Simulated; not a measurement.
# Simulated STM of Ni(110)-(2x1)-N added row, part 2 of 4

Wanted: filled- and empty-state images of Ni(110)-(2x1)-N added row.

Plane-wave DFT, LDA, built-in PAW (the session's first sound run).

So far, work function, upper face (eV): step 2 (relaxing the slab) 5.40.

## 3. Images and spectra

This step: plane-wave DFT, LDA, built-in PAW; Tersoff-Hamann images.

In the Tersoff-Hamann model the current follows the density of the states between the Fermi level and the bias, at the tip's place. That density is a faint tail, so the mesh is dense, empty bands are added and converged tightly, and narrow windows give the spectrum.

File input.yaml:

```yaml
crystal:
  lattice:
    - [3.52, 0.0, 0.0]
    - [0.0, 4.9780317396, 0.0]
    - [0.0, 0.0, 22.0780317396]
  atoms:
    - { symbol: Ni, position: [0.0, 0.0, 0.3849980877], spin: 0.7 }
    - { symbol: Ni, position: [0.0, 0.5, 0.3849980877], spin: 0.7 }
    - { symbol: Ni, position: [0.5, 0.25, 0.4413666965], spin: 0.7 }
    - { symbol: Ni, position: [0.5, 0.75, 0.4413666965], spin: 0.7 }
    - { symbol: Ni, position: [0.0, 0.0, 0.4893795035], spin: 0.7 }
    - { symbol: Ni, position: [0.0, 0.5, 0.4948638187], spin: 0.7 }
    - { symbol: Ni, position: [0.5, 0.2598118665, 0.5480855748], spin: 0.7 }
    - { symbol: Ni, position: [0.5, 0.7401881335, 0.5480855748], spin: 0.7 }
    - { symbol: Ni, position: [0.0, 0.0, 0.5993038139], spin: 0.7 }
    - { symbol: "N", position: [0.5, 0.0, 0.6036022296] }
magnetization:
  spin_polarized: true
kpoints:
  mp_grid: { grid: [18, 12, 1] }
hamiltonian:
  xc: lda
scf:
  occupations: { method: fermi_dirac, width: 0.05 }
  convergence: { dr2_threshold: 1.0e-09 }
  n_extra_bands: 22
efield:
  axis: 3
  dipole_correction: true
  ramp_position: 0.97
  ramp_width: 0.06
output:
  band_densities:
    - { e_range: [-0.3, 0] }
    - { e_range: [-1.0, 0] }
    - { e_range: [-2.0, 0] }
    - { e_range: [0, 0.3] }
    - { e_range: [0, 1.0] }
    - { e_range: [0, 2.0] }
    - { e_range: [-2.0, -1.8] }
    - { e_range: [-1.8, -1.6] }
    - { e_range: [-1.6, -1.4] }
    - { e_range: [-1.4, -1.2] }
    - { e_range: [-1.2, -1.0] }
    - { e_range: [-1.0, -0.8] }
    - { e_range: [-0.8, -0.6] }
    - { e_range: [-0.6, -0.4] }
    - { e_range: [-0.4, -0.2] }
    - { e_range: [-0.2, 0.0] }
    - { e_range: [0.0, 0.2] }
    - { e_range: [0.2, 0.4] }
    - { e_range: [0.4, 0.6] }
    - { e_range: [0.6, 0.8] }
    - { e_range: [0.8, 1.0] }
    - { e_range: [1.0, 1.2] }
    - { e_range: [1.2, 1.4] }
    - { e_range: [1.4, 1.6] }
    - { e_range: [1.6, 1.8] }
    - { e_range: [1.8, 2.0] }
  band_residual_tolerance: 0.0001
  dos: { projected: true, e_range: [-5, 4] }
  write_potential: true
  write_density: true
  volumetric_format: npy
```

The run is started by

```sh
$ dft run input.yaml --threads 8 --pin off --max-ram 12288MiB --backend cpu --events-out ev --progress --plain --runs-dir out
```

Numbers of over 12 decimals in the logs are rounded to 6 here.

Output:

```text
[...]
Crystal: 10 atoms, lattice volume = 386.866 Å³
Basis set: ecut = 420 eV, 7551 PW (Γ)
Bands: 106, of which v1, the nominal top of the filled ones, is band 84 counted from 1 (83 counted from 0)
Symmetry: 4 space group operations
k-points: 70 of 216
[...]
Starting moments: Σ|m| = 6.3 μB on 9 of 10 sites
[...]
SCF iter   1: F=—  HF=-52321.832278 eV  |F-HF|=—  |Δ(HF+E_count)|=         —  Δρ=4.33e-2 (↑2.92e-2 ↓4.33e-2)  dr2=1.57e1  dr2_m=1.70e0  M=7.569 μB ∫|m|=7.856 μB  β_m=1.00  ethr=3.10e-3  p=0.000 e·Å  D=1.95e-7 V/Å  ΔV_dip=-0.00 eV  dr2_dipole=2.45e-1  V_vac-E_F(+/−)=7.25/7.25 eV  ⟨swp⟩=9.7  Hψ=76797  notcnv=0  defer=737
[...]
SCF iter  20: F=-52328.761163 eV  HF=-52328.761163 eV  |F-HF|=3.78e-10  |Δ(HF+E_count)|=   1.90e-9  Δρ=8.86e-8 (↑2.71e-8 ↓8.86e-8)  dr2=3.52e-11  dr2_m=4.55e-12  M=4.366 μB ∫|m|=4.789 μB  ethr=1.00e-12  p=-0.056 e·Å  D=-2.61e-2 V/Å  ΔV_dip=0.58 eV  dr2_dipole=7.41e-13  V_vac-E_F(+/−)=5.39/4.81 eV  ⟨swp⟩=4.0  Hψ=39835  notcnv=0
SCF 1 converged in 20 iterations: F = -52328.761163 eV  dr2 = 3.52e-11
[...]
SCF converged after 20 iterations
Magnetization: 4.3661 μB (85.6830 up, 81.3170 down)
Absolute magnetization: 4.7987 μB (∫|ρ↑−ρ↓|, with the PAW one-centre terms)
[...]
Per-site moments (μB) at R_I (Å): [(0.748104, 0.950621), (0.770173, 1.000568), (0.620332, 0.972118), (0.620332, 0.972118), (0.682062, 0.950621), (0.545174, 1.000568), (0.222263, 0.735025), (0.222263, 0.735025), (0.027120, 0.727055), (0.016679, 0.727055)]
Free energy (F): -52328.761163 eV
[...]
Internal energy: -52328.607445 eV  (E = F + TS)
E sigma→0 (E₀):  -52328.684304 eV
Entropy (-TS):   -0.153718 eV (-15.372 meV/atom)
Fermi energy:    0.959051 eV
Dipole field:    D = -0.026104 V/Å  (p = -0.055808 e·Å, saw-weighted, corrected)
Work function:   Φ+ = 5.3890 eV   Φ− = 4.8126 eV
[...]
--- Band table (eV; the first three rows and the last of 140) ---
  k-point 0 ↑: bands = [... 80 lower, 0.3761, 0.4974, 0.4998, 0.5657, 0.7442, 0.8873, 0.9831, 1.9275, ... 18 higher]
  k-point 1 ↑: bands = [... 80 lower, 0.3665, 0.4908, 0.4985, 0.5181, 0.7897, 0.8381, 0.9310, 1.6152, ... 18 higher]
  k-point 2 ↑: bands = [... 80 lower, 0.3670, 0.4533, 0.4641, 0.4978, 0.6598, 0.8530, 0.8567, 1.1216, ... 18 higher]
  k-point 69 ↓: bands = [... 80 lower, 0.8447, 0.8601, 1.1513, 1.3117, 1.4546, 1.6539, 1.8245, 1.9039, ... 18 higher]
--- Band densities, each state counted as filled ---
  window                                       electrons  max residual (eV)  cut levels
  e_range: [-0.3, 0]                 0.990741 + 4.166667             3.3e-6           0
  e_range: [-1, 0]                 10.995370 + 12.495370             3.3e-6           0
  e_range: [-2, 0]                 22.763889 + 24.370370             3.3e-6           0
  e_range: [0, 0.3]                  0.879630 + 3.773148             8.9e-6           0
  e_range: [0, 1]                    2.189815 + 6.013889             5.0e-5           0
  e_range: [0, 2]                    3.666667 + 7.717593             5.0e-5           0
  e_range: [-2, -1.8]                1.791667 + 2.291667             2.7e-6           0
  e_range: [-1.8, -1.6]              2.509259 + 3.000000             2.8e-6           0
  e_range: [-1.6, -1.4]              2.449074 + 2.393519             2.6e-6           0
  e_range: [-1.4, -1.2]              2.282407 + 2.009259             2.3e-6           0
  e_range: [-1.2, -1]                2.736111 + 2.180556             2.4e-6           0
  e_range: [-1, -0.8]                2.726852 + 2.467593             2.4e-6           0
  e_range: [-0.8, -0.6]              3.583333 + 2.430556             2.8e-6           0
  e_range: [-0.6, -0.4]              3.199074 + 2.125000             2.9e-6           0
  e_range: [-0.4, -0.2]              0.703704 + 2.652778             2.8e-6           0
  e_range: [-0.2, 0]                 0.782407 + 2.819444             3.3e-6           0
  e_range: [0, 0.2]                  0.648148 + 2.625000             8.9e-6           0
  e_range: [0.2, 0.4]                0.412037 + 1.796296             8.7e-6           0
  e_range: [0.4, 0.6]                0.430556 + 0.712963             4.4e-5           0
  e_range: [0.6, 0.8]                0.342593 + 0.527778             5.0e-5           0
  e_range: [0.8, 1]                  0.356481 + 0.351852             4.7e-5           0
  e_range: [1, 1.2]                  0.347222 + 0.425926             4.3e-5           0
  e_range: [1.2, 1.4]                0.388889 + 0.388889             2.7e-5           0
  e_range: [1.4, 1.6]                0.250000 + 0.319444             4.8e-5           0
  e_range: [1.6, 1.8]                0.245370 + 0.282407             1.2e-5           0
  e_range: [1.8, 2]                  0.245370 + 0.287037             1.2e-5           0
```

The job ended after 4.3 min (8 threads of Arm Neoverse V1, shared host; peak memory 5.8 GiB).

This step gave:

```
energy at zero smearing        : -52328.6843 eV
total moment                   : 4.366 μB
work function, upper face      : 5.389 eV
work function, lower face      : 4.813 eV
dipole along the normal        : -0.05581 e·Å
decay constant at -0.3 V       : 1.324 Å⁻¹
decay constant at -1 V         : 1.349 Å⁻¹
decay constant at -2 V         : 1.370 Å⁻¹
decay constant at +0.3 V       : 1.329 Å⁻¹
decay constant at +1 V         : 1.345 Å⁻¹
decay constant at +2 V         : 1.306 Å⁻¹
step between the vacuum levels : 0.5763 eV
```

Tip height over the top atom over a1 and a2. Constant current at the density 1.886e-05 e/Å^3, sample bias +2 V, tip polarisation 0.4 along the up spin.

Ten even steps from '0' (2.97 Å) to '9' (3.76 Å):
```
999999988888888888999999
999998888877777888889999
888888777777777777788888
777777666666566666677777
666666555544444555566666
555444443333333334444455
333333222111111122233333
222211110000000001111222
111111000000000000011111
222211110000000001111222
333333222111111122233333
555444443333333334444455
666666555544444555566666
777777666666566666677777
888888777777777777788888
999998888877777888889999
999999988888888888999999
999999988888888888999999
```
Columns: a1 from 0 to 0.958; rows upwards: a2 from 0 to 0.944.

Tip height over the top atom over a1 and a2. Constant current at the density 1.531e-05 e/Å^3, sample bias -1 V.

Ten even steps from '_' (3.00 Å) to '@' (3.75 Å):
```
@@@@@@@@@@@@%%%%%%%%##########%%%%%%%%@@@@@@@@@@
@@@@@@@@@@%%%%%%##################%%%%%%@@@@@@@@
%%%%%%%%%%%%########**********########%%%%%%%%%%
############********++++++++++********##########
************++++++==============++++++**********
++++++++========------------------========++++++
==----------::::::::..........::::::::----------
::::::::::::......______________......::::::::::
::::::::......______________________......::::::
::::::::::::......______________......::::::::::
==----------::::::::..........::::::::----------
++++++++========------------------========++++++
************++++++==============++++++**********
############********++++++++++********##########
%%%%%%%%%%%%########**********########%%%%%%%%%%
@@@@@@@@@@%%%%%%##################%%%%%%@@@@@@@@
@@@@@@@@@@@@%%%%%%%%##########%%%%%%%%@@@@@@@@@@
@@@@@@@@@@@@@@%%%%%%%%######%%%%%%%%@@@@@@@@@@@@
```
Columns: a1 from 0 to 0.958; rows upwards: a2 from 0 to 0.944.

Tip height over the top atom over a1 and a2. Constant current at the density 2.362e-05 e/Å^3, sample bias -2 V.

Values in Å, 12 rows by 16 columns, each cell a mean:
```
3.72 3.72 3.70 3.68 3.65 3.63 3.60 3.58 3.58 3.58 3.61 3.63 3.66 3.69 3.71 3.72
3.67 3.67 3.65 3.63 3.60 3.57 3.54 3.53 3.52 3.53 3.56 3.58 3.61 3.63 3.66 3.67
3.56 3.56 3.54 3.52 3.49 3.46 3.43 3.42 3.41 3.42 3.44 3.47 3.50 3.52 3.55 3.56
3.44 3.44 3.42 3.40 3.37 3.34 3.31 3.30 3.29 3.30 3.32 3.35 3.38 3.41 3.43 3.44
3.28 3.28 3.26 3.24 3.22 3.19 3.17 3.15 3.15 3.15 3.18 3.20 3.23 3.25 3.27 3.28
3.21 3.20 3.19 3.17 3.15 3.12 3.10 3.09 3.08 3.09 3.11 3.13 3.16 3.18 3.20 3.21
3.26 3.25 3.24 3.22 3.19 3.17 3.14 3.13 3.12 3.13 3.15 3.17 3.20 3.22 3.24 3.25
3.38 3.37 3.36 3.34 3.31 3.28 3.25 3.24 3.23 3.24 3.26 3.29 3.32 3.34 3.36 3.37
3.53 3.53 3.51 3.49 3.46 3.43 3.40 3.39 3.38 3.39 3.41 3.44 3.47 3.50 3.52 3.53
3.63 3.63 3.61 3.59 3.56 3.53 3.51 3.49 3.48 3.49 3.52 3.54 3.57 3.60 3.62 3.63
3.71 3.71 3.69 3.67 3.64 3.62 3.59 3.57 3.57 3.57 3.60 3.62 3.65 3.68 3.70 3.71
3.74 3.73 3.72 3.70 3.67 3.64 3.61 3.60 3.59 3.60 3.62 3.65 3.68 3.70 3.72 3.73
```
Columns: a1 from 0 to 0.958; rows upwards: a2 from 0 to 0.944.

Tip height over the top atom over a1 and a2. Constant current at the density 2.456e-05 e/Å^3, sample bias -2 V, tip polarisation 0.4 along the up spin.

Ten even steps from '0' (3.06 Å) to '9' (3.74 Å):
```
999999888877777888899999
999988887777777778888999
888888777666666677788888
777777666555555566677777
666665554444444445556666
554444433332223333444445
333332222111111122223333
222211110000000001111222
111111100000000000111111
222211110000000001111222
333332222111111122223333
554444433332223333444445
666665554444444445556666
777777666555555566677777
888888777666666677788888
999988887777777778888999
999999888877777888899999
999999988877777888999999
```
Columns: a1 from 0 to 0.958; rows upwards: a2 from 0 to 0.944.

Density over a1 and a2. Constant height 3.5 Å over the top atom, sample bias -2 V.

Ten even steps from '_' (0.86 × 1e-5 e/Å³) to '@' (4.82 × 1e-5 e/Å³):
```
@@@@@@%%%%%%##****++++++++++++++****##%%%%%%@@@@
%%%%%%%%####****++++==========++++****####%%%%%%
####******++++++======------======++++++******##
++++++++======--------::::::--------======++++++
------------::::::::::......::::::::::----------
::::::::::..............................::::::::
............__________________________..........
________________________________________________
________________________________________________
________________________________________________
............__________________________..........
::::::::::..............................::::::::
------------::::::::::......::::::::::----------
++++++++======--------::::::--------======++++++
####******++++++======------======++++++******##
%%%%%%%%####****++++==========++++****####%%%%%%
@@@@@@%%%%%%##****++++++++++++++****##%%%%%%@@@@
@@@@@@@@%%%%####****++++++++++****####%%%%@@@@@@
```
Columns: a1 from 0 to 0.958; rows upwards: a2 from 0 to 0.944.

Local density of states 4 A over the top atom against energy, zero at the Fermi level; values in e/(Å³ eV):

```tsv
energy (eV)	mean over the cell	over N (atom 10)	over Ni (atom 9)
-1.90	6.9e-7	9.4e-7	1.2e-6
-1.70	1.7e-6	2.4e-6	3.1e-6
-1.50	1.9e-6	2.4e-6	3.0e-6
-1.30	2.8e-6	4.0e-6	4.9e-6
-1.10	3.0e-6	3.6e-6	5.4e-6
-0.90	3.4e-6	3.9e-6	5.6e-6
-0.70	4.4e-6	5.6e-6	8.5e-6
-0.50	3.6e-6	4.6e-6	7.5e-6
-0.30	4.1e-6	4.9e-6	7.2e-6
-0.10	4.3e-6	6.4e-6	8.7e-6
0.10	4.9e-6	6.5e-6	9.7e-6
0.30	5.2e-6	6.7e-6	1.1e-5
0.50	2.8e-6	3.9e-6	5.3e-6
0.70	1.9e-6	3.5e-6	3.0e-6
0.90	1.4e-6	2.4e-6	2.1e-6
1.10	1.7e-6	3.0e-6	2.3e-6
1.30	1.7e-6	3.0e-6	2.4e-6
1.50	1.7e-6	2.2e-6	2.9e-6
1.70	2.4e-6	1.8e-6	5.9e-6
1.90	3.1e-6	2.8e-6	7.2e-6
```

Table of spin polarisation of the vacuum states at 4 A by energy, zero at the Fermi level:

```tsv
energy (eV)	mean over the cell	over N (atom 10)	over Ni (atom 9)
-1.90	-0.412	-0.303	-0.307
-1.70	-0.0348	-0.0582	-0.0887
-1.50	0.408	0.382	0.417
-1.30	-0.118	-0.135	-0.110
-1.10	0.147	0.147	0.204
-0.90	0.180	0.201	0.216
-0.70	-0.322	-0.230	-0.287
-0.50	0.178	0.253	0.177
-0.30	0.336	0.222	0.356
-0.10	0.314	0.255	0.350
0.10	-0.214	-0.217	-0.139
0.30	-0.615	-0.618	-0.686
0.50	0.104	0.194	0.118
0.70	-0.389	-0.288	-0.495
0.90	0.284	0.322	0.155
1.10	-0.0786	-0.0228	-0.0758
1.30	0.145	0.102	0.289
1.50	-0.184	-0.268	-0.0730
1.70	0.393	-0.129	0.544
1.90	-0.124	0.363	-0.318
```

States from -0.3 to 0 eV. Table of planar mean of the window's density by height over the top atom:

```tsv
height over the top atom (Å)	planar mean of the window's density (e/Å³)
1.50	7.0e-4
1.75	3.9e-4
2.00	2.1e-4
2.25	1.1e-4
2.50	5.9e-5
2.75	3.1e-5
3.00	1.6e-5
3.25	8.4e-6
3.50	4.4e-6
3.75	2.3e-6
4.00	1.2e-6
4.25	6.0e-7
4.50	3.1e-7
4.75	1.6e-7
5.00	8.2e-8
5.25	4.2e-8
5.50	2.2e-8
5.75	1.1e-8
6.00	5.9e-9
6.25	3.0e-9
6.50	1.6e-9
6.75	8.3e-10
7.00	4.4e-10
```

Projected DOS per atom over height of the atomic layer and energy from the Fermi level. Layers: Ni2 Ni2 Ni2 Ni2 NiN from below.

Ten even steps from '_' (0.12 states/eV) to '@' (4.01 states/eV), each cell a mean:
```
__________
__________
__________
__________
__________
__________
__________
________..
..........
++====--..
**======..
@@##**##--
%%++++++==
%%****++--
**++==**--
++++==++::
--==--++::
::====--..
..====--__
..----..__
__....____
__________
```
Columns: height of the atomic layer (Å) from 8.5 to 13.3 (not evenly spaced); rows upwards: energy from the Fermi level (eV) from -4.97 to 3.92.

Spin density in the cb plane at fractional x = 0.500, with atoms of Ni and N within 0.2 Å of it.

Ten even steps from '0' (0.0 e/Å³) to '9' (1.7 e/Å³), each cell a mean:
```
00000000000000000000000000000000000000000000
00000000000010000000000000000000000000000000
00000000000176000012100000000000000000000000
00000000000176000013100000000000000000000000
00000000000011000000000000000000000000000000
00000000000000000000000000000000000000000000
00000000000000000000000000000000000000000000
00000000000000000000000000000000000000000000
00000000000033000011000000000000000000000000
00000000000198100014100000000000000000000000
00000000000033000001000000000000000000000000
00000000000000000000000000000000000000000000
00000000000000000000000000000000000000000000
```
Columns run along c (16.0 Å, from fractional 0.24 to 0.96 of the cell), rows up along b (5.0 Å). Atoms in or near the plane, at fractional coordinates: Ni at (0.44, 0.25), Ni at (0.44, 0.75), Ni at (0.55, 0.26), Ni at (0.55, 0.74), N at (0.60, 0.00).

Band density in the cb plane at fractional x = 0.500, with atoms of Ni and N within 0.2 Å of it.

Ten steps, logarithmic in the rise over the least value, from '0' (0.0 Å⁻³) to '9' (1.3 Å⁻³), each cell a mean:
```
00000000000111100011012320000000000000000000
00000000001355310144201100000000000000000000
00000000002699620379620000000000000000000000
00000000002698510379731000000000000000000000
00000000001355200146420000000000000000000000
00000000000121100012100000000000000000000000
00000000000011000001000000000000000000000000
00000000001233100124310000000000000000000000
00000000002587410268631000000000000000000000
00000000002699620389731000000000000000000000
00000000001477510267410000000000000000000000
00000000000133200122112210000000000000000000
00000000000010000000023321000000000000000000
```
Columns run along c (16.0 Å, from fractional 0.24 to 0.96 of the cell), rows up along b (5.0 Å). Atoms in or near the plane, at fractional coordinates: Ni at (0.44, 0.25), Ni at (0.44, 0.75), Ni at (0.55, 0.26), Ni at (0.55, 0.74), N at (0.60, 0.00).

Band density in the cb plane at fractional x = 0.500, with atoms of Ni and N within 0.2 Å of it.

Ten steps, logarithmic in the rise over the least value, from '0' (0.0 Å⁻³) to '9' (6.3 Å⁻³), each cell a mean:
```
00000000000111100011011210000000000000000000
00000000001355310244200000000000000000000000
00000000002599510389620000000000000000000000
00000000002698510379731000000000000000000000
00000000001355200146521000000000000000000000
00000000000111100011110000000000000000000000
00000000000000000000000000000000000000000000
00000000001233100123310000000000000000000000
00000000002577410268631000000000000000000000
00000000002699510389731000000000000000000000
00000000001477410367410000000000000000000000
00000000000133200122101110000000000000000000
00000000000000000000012210000000000000000000
```
Columns run along c (16.0 Å, from fractional 0.24 to 0.96 of the cell), rows up along b (5.0 Å). Atoms in or near the plane, at fractional coordinates: Ni at (0.44, 0.25), Ni at (0.44, 0.75), Ni at (0.55, 0.26), Ni at (0.55, 0.74), N at (0.60, 0.00).

By hand: a state at energy E under a flat barrier decays with κ = 0.512 √(barrier in eV) Å⁻¹. For the window at +0.3 V the mean barrier is 5.39 − (+0.15) = 5.24 eV, so κ = 1.17 Å⁻¹ for states at the zone centre; the fit gives 1.33 Å⁻¹. It is larger, as for states with momentum along the surface, which decay faster.

Over the biases and setpoints the corrugation runs from 0.67 to 0.90 Å.

(Continued in part 3 of 4.)

[Logs are printed without paths, hosts, clocks, repeated set-up lines and the standing remarks that a program may print on its own settings, such as how far it seeks lower states.]

[Hosts, paths, dates, database ids (printed as entryN), source tags and the programs' standing remarks are cut or masked in the printed files.]
